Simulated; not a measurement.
# Generalised stacking fault on (111) (glide set) of a Ge-Si solid solution (72 atoms): support functions against a reference

Aim: test how closely localised support functions follow the reference on generalised stacking fault on (111) (glide set) of a Ge-Si solid solution (72 atoms), and at what cost. A setting counts as converged where the r.m.s. difference of forces stays under 1 % of the r.m.s. force.

Program: an electronic-structure code. Level of theory: Kohn-Sham DFT, PBE, PAW (set soft_2), plane waves. Results are calculated unless marked as measured.

## Step 1: Starting point

The cell holds 72 atoms: 51 Ge and 21 Si. Its edges and angles: a = 6.849 Å, b = 11.862 Å, c = 19.704 Å, α = 90.0°, β = 83.3°, γ = 90.0°. It derives from Ge and Si. Diamond-structure Ge lattice (a = 5.5919 Å, the value set for the mixture), cell with z along [111], 1 x 3 x 2 periods; the third cell vector is tilted by 0.333 of 1/2[11-2] and lengthened by 0.2 Å, so the cell holds one fault (glide set); displaced by a Gaussian of 0.01 Å; 21 of 72 Ge sites given to Si at random (lattice constant by Vegard's rule between Ge and Si).

What the set-up can't give: The host structure and its lattice constant were typed by rule, without a check against the phase diagram.

## Step 2: Plane-wave single point

The first run uses the default basis; a harder plane-wave run follows as the reference for the support functions.

Contents of input.yaml:

```yaml
crystal:
  lattice:
    - [6.84865, 0.0, 0.0]
    - [0.0, 11.86221, 0.0]
    - [2.28286, 0.0, 19.57091]
  atoms:
    - { symbol: Ge, position: [0.49154, 0.16762, 0.0209] }
    - { symbol: Ge, position: [0.44994, 0.16677, 0.14499] }
    - { symbol: Ge, position: [0.77068, 0.16683, 0.18546] }
    - { symbol: Si, position: [0.72874, 0.16645, 0.30862] }
    - { symbol: Si, position: [0.99378, 0.00021, 0.02095] }
    - { symbol: Ge, position: [0.95191, 0.99899, 0.14373] }
    - { symbol: Si, position: [0.26931, 0.9999, 0.18511] }
    - { symbol: Ge, position: [0.22748, 0.00087, 0.31042] }
    - { symbol: Ge, position: [0.5496, 0.00085, 0.35052] }
    - { symbol: Si, position: [0.50766, 0.00022, 0.47445] }
    - { symbol: Si, position: [0.49338, 0.50021, 0.02067] }
    - { symbol: Si, position: [0.45471, 0.49971, 0.14401] }
    - { symbol: Ge, position: [0.77013, 0.50021, 0.18627] }
    - { symbol: Ge, position: [0.72915, 0.49976, 0.30857] }
    - { symbol: Si, position: [0.99338, 0.3347, 0.02084] }
    - { symbol: Ge, position: [0.95083, 0.33449, 0.14516] }
    - { symbol: Ge, position: [0.27116, 0.33224, 0.186] }
    - { symbol: Si, position: [0.22919, 0.33256, 0.30957] }
    - { symbol: Ge, position: [0.5498, 0.33365, 0.35017] }
    - { symbol: Si, position: [0.50733, 0.33388, 0.47416] }
    - { symbol: Ge, position: [0.04752, 0.16623, 0.35066] }
    - { symbol: Ge, position: [0.00682, 0.16713, 0.47498] }
    - { symbol: Si, position: [0.3279, 0.1674, 0.51569] }
    - { symbol: Si, position: [0.28961, 0.16727, 0.63986] }
    - { symbol: Ge, position: [0.60635, 0.16585, 0.68014] }
    - { symbol: Si, position: [0.56548, 0.16518, 0.80394] }
    - { symbol: Ge, position: [0.82726, 0.00054, 0.51573] }
    - { symbol: Ge, position: [0.78397, 0.0006, 0.63968] }
    - { symbol: Si, position: [0.10457, 0.99973, 0.68087] }
    - { symbol: Ge, position: [0.06623, 0.99954, 0.80449] }
    - { symbol: Ge, position: [0.38442, 0.00194, 0.84568] }
    - { symbol: Si, position: [0.34405, 0.99883, 0.96892] }
    - { symbol: Ge, position: [0.49285, 0.83278, 0.0208] }
    - { symbol: Si, position: [0.4531, 0.83254, 0.14464] }
    - { symbol: Ge, position: [0.77081, 0.83283, 0.18601] }
    - { symbol: Ge, position: [0.73245, 0.83216, 0.30854] }
    - { symbol: Ge, position: [0.9964, 0.66635, 0.02112] }
    - { symbol: Ge, position: [0.95238, 0.66772, 0.14416] }
    - { symbol: Ge, position: [0.27056, 0.6677, 0.18586] }
    - { symbol: Ge, position: [0.23161, 0.66774, 0.30956] }
    - { symbol: Ge, position: [0.54962, 0.66586, 0.35072] }
    - { symbol: Ge, position: [0.51077, 0.66727, 0.47475] }
    - { symbol: Ge, position: [0.04712, 0.50185, 0.35025] }
    - { symbol: Ge, position: [0.00565, 0.49947, 0.47455] }
    - { symbol: Ge, position: [0.33008, 0.50011, 0.51615] }
    - { symbol: Ge, position: [0.28396, 0.50034, 0.63859] }
    - { symbol: Ge, position: [0.60685, 0.49929, 0.68116] }
    - { symbol: Ge, position: [0.56479, 0.50134, 0.80385] }
    - { symbol: Si, position: [0.82819, 0.33334, 0.51632] }
    - { symbol: Si, position: [0.78717, 0.33322, 0.63928] }
    - { symbol: Ge, position: [0.10658, 0.33457, 0.67984] }
    - { symbol: Ge, position: [0.06267, 0.33329, 0.80468] }
    - { symbol: Ge, position: [0.38554, 0.33334, 0.84557] }
    - { symbol: Ge, position: [0.34237, 0.3334, 0.96947] }
    - { symbol: Ge, position: [0.88442, 0.16743, 0.8461] }
    - { symbol: Ge, position: [0.84545, 0.16669, 0.96899] }
    - { symbol: Ge, position: [0.04885, 0.83276, 0.34939] }
    - { symbol: Ge, position: [0.00695, 0.83322, 0.47452] }
    - { symbol: Ge, position: [0.32646, 0.83287, 0.51494] }
    - { symbol: Ge, position: [0.28481, 0.83405, 0.63959] }
    - { symbol: Ge, position: [0.60801, 0.83473, 0.68029] }
    - { symbol: Ge, position: [0.56556, 0.83299, 0.80497] }
    - { symbol: Ge, position: [0.82708, 0.66637, 0.51505] }
    - { symbol: Ge, position: [0.78659, 0.66774, 0.63969] }
    - { symbol: Ge, position: [0.10627, 0.66596, 0.68025] }
    - { symbol: Ge, position: [0.06592, 0.66689, 0.80435] }
    - { symbol: Ge, position: [0.38477, 0.66607, 0.84572] }
    - { symbol: Si, position: [0.3444, 0.66567, 0.96911] }
    - { symbol: Si, position: [0.88323, 0.4992, 0.8467] }
    - { symbol: Si, position: [0.84538, 0.50099, 0.96973] }
    - { symbol: Ge, position: [0.88568, 0.83368, 0.84522] }
    - { symbol: Si, position: [0.84289, 0.83374, 0.969] }
kpoints:
  mp_grid: { grid: [2, 1, 1] }
hamiltonian:
  xc: pbe
scf:
  occupations: { method: gaussian, width: 0.05 }
output:
  forces: true
  stress: true
  populations: intrinsic
  dos:
    method: { smearing: { sigma: 0.08 } }
    de: 0.1
    projected: { site_lists: { Ge: [Ge], Si: [Si] } }
  eigenvalues: true
  write_density: true
  write_potential: true
  volumetric_format: npy
```

Launch:

```bash
> dft run input.yaml --threads 8 --pin off --max-ram 15872MiB --backend cpu --events-out ev --progress --plain --runs-dir out
```

Numbers of over 12 decimals in the logs are rounded to 6 here.

The program printed:

```text
Engine: dft, aarch64-unknown-linux-gnu
Pseudopotentials: kind: paw
Pseudopotential: Ge, paw, valence charge 14, recommended cutoff 420 eV (normal), Ge.paw
Pseudopotential: Si, paw, valence charge 4, recommended cutoff 420 eV (normal), Si.paw
[... 5 lines on functional and potentials left out ...]
Crystal: 72 atoms, lattice volume = 1589.943 Å³
Basis set: ecut = 420 eV, 31097 PW (Γ), exchange–correlation on 96×160×270 points (8 copies of the dense FFT grid, shifted against one another)
Bands: 479, of which v1, the nominal top of the filled ones, is band 399 counted from 1 (398 counted from 0)
Symmetry: 1 space group operations
Space group: P1 (ITA 1), of the structure as read, at distance tolerance 1.2e-4 Å
k-points: 2
[... 5 lines on functional and potentials left out ...]
Initial density: superposition of atomic densities (neutral atoms: chi_scale 0, normalization atom), corrected by the library's trained network
Initial wavefunctions: pseudopotential atomic-orbital guess
Functional: x = pbe(κ = 0.804, μ = 0.219515), c = pbe(β = 0.066725)
SCF iter   1: F=—  HF=-232387.832374 eV  |F-HF|=—  |Δ(HF+E_count)|=         —  Δρ=2.89e-3  dr2=3.02e-1  ethr=1.77e-3  ⟨swp⟩=6.0  Hψ=3538  notcnv=0  defer=3
preconditioner: auto → Resta (q_TF=auto, 2.432 Å⁻¹)  ε∞=2.7  [insulator: Δε(μ)=0.312 eV  Ē_g=20.340 eV  σ=0.050 eV  W_gap=1.00  n_scr=394 (ndim 8)  ℏωp=26.3 eV  f_vac=0.028  D(μ)=0.00/eV (n_scr^D=0)  ε∞_Penn≈2.7]
SCF iter   2: F=—  HF=-232387.786577 eV  |F-HF|=—  |Δ(HF+E_count)|=   4.58e-2  Δρ=1.70e-3  dr2=2.23e-1  ethr=3.78e-5  ⟨swp⟩=3.0  Hψ=1898  notcnv=0  defer=81
preconditioner: auto → LDOS  [insulator: Δε(μ)=0.146 eV  Ē_g=20.334 eV  σ=0.050 eV  W_gap=0.96  n_scr=394 (ndim 8)  ℏωp=26.3 eV  f_vac=0.028  D(μ)=2.96/eV (n_scr^D=4)  ε∞_Penn≈2.7  β→1.0]
SCF iter   3: F=—  HF=-232387.766680 eV  |F-HF|=—  |Δ(HF+E_count)|=   1.99e-2  Δρ=6.63e-4  dr2=1.58e-2  ethr=2.80e-5  ⟨swp⟩=2.0  Hψ=1015  notcnv=0  defer=81
SCF iter   4: F=—  HF=-232387.767137 eV  |F-HF|=—  |Δ(HF+E_count)|=   4.57e-4  Δρ=2.95e-4  dr2=5.90e-3  ethr=1.99e-6  ⟨swp⟩=2.0  Hψ=1101  notcnv=0  defer=81
SCF iter   5: F=—  HF=-232387.766058 eV  |F-HF|=—  |Δ(HF+E_count)|=   1.08e-3  Δρ=8.49e-5  dr2=5.43e-4  ethr=7.39e-7  ⟨swp⟩=2.0  Hψ=1075  notcnv=0  defer=81
SCF iter   6: F=—  HF=-232387.766029 eV  |F-HF|=—  |Δ(HF+E_count)|=   2.88e-5  Δρ=2.90e-5  dr2=3.60e-5  ethr=6.81e-8  ⟨swp⟩=2.0  Hψ=1033  notcnv=0  defer=81
SCF iter   7: F=—  HF=-232387.766059 eV  |F-HF|=—  |Δ(HF+E_count)|=   2.95e-5  Δρ=1.10e-5  dr2=2.84e-6  ethr=4.51e-9  ⟨swp⟩=2.0  Hψ=1242  notcnv=0  defer=133
SCF iter   8: F=—  HF=-232387.766061 eV  |F-HF|=—  |Δ(HF+E_count)|=   2.36e-6  Δρ=3.78e-6  dr2=6.18e-7  ethr=3.56e-10  ⟨swp⟩=2.0  Hψ=1108  notcnv=0  defer=133
SCF iter   9: F=-232387.766061 eV  HF=-232387.766061 eV  |F-HF|=1.11e-8  |Δ(HF+E_count)|=   2.12e-7  Δρ=1.20e-6  dr2=3.43e-8  ethr=1.25e-11  ⟨swp⟩=12.0  Hψ=7278  notcnv=0
SCF 1 converged in 9 iterations: F = -232387.766061 eV  dr2 = 3.43e-8
  greatest PAW one-centre occupation: 0.998 electrons in one spin orbital (limit 2), on the Ge atom at site 60 (counted from 0), in its partial waves of l = 2
SCF converged after 9 iterations
Free energy (F): -232387.766061 eV
Harris-Foulkes:  -232387.766061 eV  (|F-HF|=1.11e-8)
Internal energy: -232387.765583 eV  (E = F + TS)
E sigma→0 (E₀):  -232387.765822 eV
Entropy (-TS):   -0.000479 eV (-0.007 meV/atom)
Fermi energy:    8.247600 eV
--- Per-component energies (eV) ---
  E_band       = -7822.186387
  E_kinetic    = 6534.222406
  E_local      = -145982.903783  (includes V_loc(G=0)·N_el)
  E_nonlocal   = 21908.756491
  E_hartree    = 65025.095380
  E_xc         = -5008.815207
  E_vxc        = -4272.695279  (∫ρ·V_xc dr)
  E_paw        = -113806.296463  (= ΣΔE_a)
  E_vpaw       = -16059.783083  (= ΣTr[D̂ρ^β])
  E_aug_tail   = 0.015741  (compensation charges beyond the density's cutoff)
  E_ewald      = -61057.840148
  E_smearing   = -0.000479  (= −TS)
  E_closure    = -0.000000  (closes the sum)
  Σ components = -232387.766061   (vs F -232387.766061, Δ=0.00e0)
--- Forces (eV/Å), atoms counted from 1 ---
  atom   1  Ge    -0.07718583    -0.45745231    -1.45529999
  atom   2  Ge    -0.14801514    -0.52113053    -0.00986632
  atom   3  Ge     0.02794511    -0.08258082     0.41653217
  atom   4  Si     0.07599134     0.07881051     0.06018017
  atom   5  Si     0.18262676    -0.33522694    -1.88384948
  atom   6  Ge     0.32865024     0.12026279    -0.17422238
  atom   7  Si     0.34692293    -0.40965875     0.07757058
  atom   8  Ge     0.15176785    -0.13715715    -0.81594485
  atom   9  Ge     0.23329753     0.13267217     0.29688867
  atom  10  Si    -0.16462763     0.36925041     0.09206659
  atom  11  Si     0.23323212     0.23742447    -1.25399948
  atom  12  Si    -0.28677603     0.06439508    -0.32315759
  atom  13  Ge    -0.34067336     0.17875518    -0.37981139
  atom  14  Ge     0.00080720     0.02346525     0.14909187
[...]
atom  71  Ge    -0.03176850    -0.07781271     0.57182995
  atom  72  Si     0.30078869     0.21291610     1.58399668
  max |Σ_I F_I| component: 3.43e-6 eV/Å
--- Stress (GPa, compression-positive) ---
        1.201259      -0.023548       0.174876
       -0.023548       4.011708      -0.014983
        0.174876      -0.014983       1.265076
  P = ⅓ Tr σ = 2.1593 GPa (21.593 kbar)
--- Band table (eV) ---
  k-point 0: bands = ["-16.9969", "-16.9867", "-16.9817", "-16.9775", [... 463 levels ...], "12.0403", "12.0769", "12.0862", "12.1116", "12.1146", "12.1261", "12.1574", "12.1769", "12.2204", "12.2498", "12.3168", "12.3310"]
  k-point 1: bands = ["-16.9958", "-16.9851", "-16.9789", "-16.9724", [... 463 levels ...], "11.8098", "11.8275", "11.8366", "11.8629", "12.1077", "12.1611", "12.1762", "12.2145", "12.2940", "12.3426", "12.4203", "12.4742"]
--- intrinsic populations: 72 sites ---
  site symbol       q [e]
     0     Ge     14.0297
     1     Ge     14.0073
     2     Ge     14.0073
[...]
71     Si      3.9715
  spilling = 0.000000 (of n_electrons = 798.000000)
```

Elapsed: 52 s, on 8 threads of Arm Neoverse V1, shared host; peak memory 6.7 GiB; 6.5 min of CPU time.

The run gave:

| Quantity | Value |
| --- | --- |
| free energy | -232387.7661 eV |
| free energy per atom | -3227.6079 eV/atom |
| SCF cycles | 9 |
| pressure | 2.159 GPa |
| r.m.s. force component | 0.4668 eV/Å |
| longest force | 1.951 eV/Å |
| Fermi energy | 8.248 eV |
| gap (highest filled to lowest empty level) | 0.2039 eV |

The r.m.s. force component of 0.47 eV/Å sets the scale for the differences below.

## Step 3: Plane waves at 750 eV (750 eV)

A harder cutoff gives the support functions a reference with less basis error.

input.yaml, the sections that differ from step 2:

```yaml
output:
  forces: true
  eigenvalues: true
basis:
  ecutwfc: "750 eV"
# crystal, kpoints, hamiltonian, scf: as in step 2
```

The program printed:

```text
[...]
Crystal: 72 atoms, lattice volume = 1589.943 Å³
Basis set: ecut = 750 eV, 74159 PW (Γ), exchange–correlation on 128×216×360 points (8 copies of the dense FFT grid, shifted against one another)
Bands: 479, of which v1, the nominal top of the filled ones, is band 399 counted from 1 (398 counted from 0)
Symmetry: 1 space group operations
[...]
k-points: 2
[...]
SCF iter   1: F=—  HF=-232387.896162 eV  |F-HF|=—  |Δ(HF+E_count)|=         —  Δρ=2.91e-3  dr2=3.03e-1  ethr=1.77e-3  ⟨swp⟩=6.0  Hψ=3542  notcnv=0  defer=5
[...]
SCF iter   3: F=—  HF=-232387.831705 eV  |F-HF|=—  |Δ(HF+E_count)|=   1.96e-2  Δρ=6.59e-4  dr2=1.59e-2  ethr=2.80e-5  ⟨swp⟩=2.0  Hψ=1015  notcnv=0  defer=49
automatic band count: iteration 3 solves 462 bands in place of 479: the levels show a gap, and the empty bands left out lie too high to hold charge; the band table lists the bands solved (type scf.n_extra_bands for more)
SCF iter   4: F=—  HF=-232387.832085 eV  |F-HF|=—  |Δ(HF+E_count)|=   3.80e-4  Δρ=2.87e-4  dr2=5.72e-3  ethr=2.00e-6  ⟨swp⟩=2.0  Hψ=1099  notcnv=0  defer=49
[...]
SCF iter   9: F=-232387.831381 eV  HF=-232387.831381 eV  |F-HF|=1.48e-8  |Δ(HF+E_count)|=   2.06e-7  Δρ=1.17e-6  dr2=2.99e-8  ethr=1.25e-11  ⟨swp⟩=7.5  Hψ=3710  notcnv=0
SCF 1 converged in 9 iterations: F = -232387.831381 eV  dr2 = 2.99e-8
[...]
SCF converged after 9 iterations
Free energy (F): -232387.831381 eV
[...]
Internal energy: -232387.830904 eV  (E = F + TS)
E sigma→0 (E₀):  -232387.831142 eV
Entropy (-TS):   -0.000477 eV (-0.007 meV/atom)
Fermi energy:    8.247373 eV
[...]
Σ components = -232387.831381   (vs F -232387.831381, Δ=0.00e0)
--- Forces (eV/Å), atoms counted from 1 ---
  atom   1  Ge    -0.07719676    -0.45748265    -1.45531419
  atom   2  Ge    -0.14804257    -0.52120328    -0.00990980
  atom   3  Ge     0.02793540    -0.08258299     0.41658062
  atom   4  Si     0.07597204     0.07884696     0.06023422
[...]
atom  72  Si     0.30080507     0.21295994     1.58396075
  max |Σ_I F_I| component: 7.68e-6 eV/Å
--- Band table (eV) ---
[...]
```

Elapsed: 52 s, on 8 threads; peak memory 9.1 GiB.

The program notes that it cut back its work space to fit the memory limit.

Forces differ from the reference by 0.051 meV/Å r.m.s., 0.011 % of their size, well within a tolerance of 1 %; the energy by -0.91 meV/atom.

## Step 4: Support functions medium

The cell is solved in localised support functions. The level medium gives here a grid of 30×54×90 points and a radius of 4.19 Å. Besides, the program derives a nominal cutoff of 420 eV for this run, against the reference's 750.

This step: Kohn-Sham DFT, PBE, PAW (set soft_2), localised support functions (medium).

input.yaml, the sections that differ from step 3:

```yaml
scf:
  occupations: { method: gaussian, width: 0.05 }
  eigensolver: { kind: { support_functions: { accuracy: medium } } }
  mixing: { beta: 0.4 }
  max_iter: 150
# crystal, kpoints, hamiltonian, output: as in step 3
# basis: removed
```

The program printed:

```text
Warning: scf.eigensolver.kind.support_functions: disabling space-group detection — the functions' gradient is summed over unrotated k-points, so no spatial operation reduces the k-mesh or symmetrises the density; time reversal is kept, so that k and −k are solved as one point where they differ and the mesh holds both, and exact exchange and, on two spinor components, a DFT+U term hold to it where the run has them: [...]
settings of this run that can trade accuracy for cost: scf.eigensolver.kind.support_functions [...]
[...]
Crystal: 72 atoms, lattice volume = 1589.943 Å³
Basis set: ecut = 420 eV, 31097 PW (Γ), exchange–correlation on 96×160×270 points (8 copies of the dense FFT grid, shifted against one another)
Bands: 479, of which v1, the nominal top of the filled ones, is band 399 counted from 1 (398 counted from 0)
Symmetry: 1 space group operations
k-points: 2
[...]
Eigensolver: Support functions (medium, 30×54×90 points, laid for a spacing of at most 0.228497 Å, radius 4.185063 Å, 2 species' potentials softened for the grid, 2 wholly corrected for its errors in the mean over positions, 2 with the egg-box correction, energy correction by stochastic trace)
[...]
SCF iter   1: F=—  HF=-232376.504115 eV  |F-HF|=—  |Δ(HF+E_count)|=         —  Δρ=3.38e-2  dr2=1.93e1  ethr=1.00e-1
[...]
SCF iter  11: F=—  HF=-232387.824702 eV  |F-HF|=—  |Δ(HF+E_count)|=   1.07e-3  Δρ=2.36e-5  dr2=4.65e-6  ethr=1.04e-8  κ⁻¹=8.0e-7(r=7)
SCF iter  12: F=-232387.825615 eV  HF=-232387.825613 eV  |F-HF|=1.38e-6  |Δ(HF+E_count)|=   9.11e-4  Δρ=9.64e-6  dr2=1.39e-6  ethr=5.83e-10
SCF 1 converged in 12 iterations: F = -232387.842050 eV  dr2 = 1.39e-6
[...]
SCF converged after 12 iterations
Stability not checked: this state was not tested for a lower state beside it, because the mixer in use, unlike msr1, does not test its closes by its own steps (another_mixer; see scf.mixing.algorithm and scf.lower_state_search)
Free energy (F): -232387.842050 eV
[...]
Internal energy: -232387.841582 eV  (E = F + TS)
E sigma→0 (E₀):  -232387.841816 eV
Entropy (-TS):   -0.000468 eV (-0.006 meV/atom)
Fermi energy:    8.247672 eV
[...]
Σ components = -232387.842050   (vs F -232387.842050, Δ=0.00e0)
--- Forces (eV/Å), atoms counted from 1 ---
  atom   1  Ge    -0.07734896    -0.45738676    -1.45547168
  atom   2  Ge    -0.14788621    -0.52111647    -0.01020530
  atom   3  Ge     0.02817851    -0.08258085     0.41679816
  atom   4  Si     0.07608489     0.07896529     0.06034813
[...]
atom  72  Si     0.30106592     0.21304398     1.58398251
  max |Σ_I F_I| component: 9.79e-4 eV/Å
--- Band table (eV) ---
[...]
```

Wall time 72 s (8 threads); peak memory 3.4 GiB.

The program notes that the band table was not solved further than the SCF left it and it switched symmetry off.

Keys that differ from the reference: basis.ecutwfc removed, support_functions.accuracy = "medium", scf.max_iter = 150 and scf.mixing.beta = 0.4.

Forces differ from the reference by 0.19 meV/Å r.m.s., 0.040 % of their size, well within a tolerance of 1 %; the energy by -0.15 meV/atom. It took 1.4 times the reference's time (shared host, so rough).

[end of part 1 of 3]

[Logs are printed without paths, hosts, clocks, repeated set-up lines and the standing remarks that a program may print on its own settings, such as how far it seeks lower states.]

[Hosts, paths, dates, database ids (printed as entryN), source tags and the programs' standing remarks are cut or masked in the printed files.]
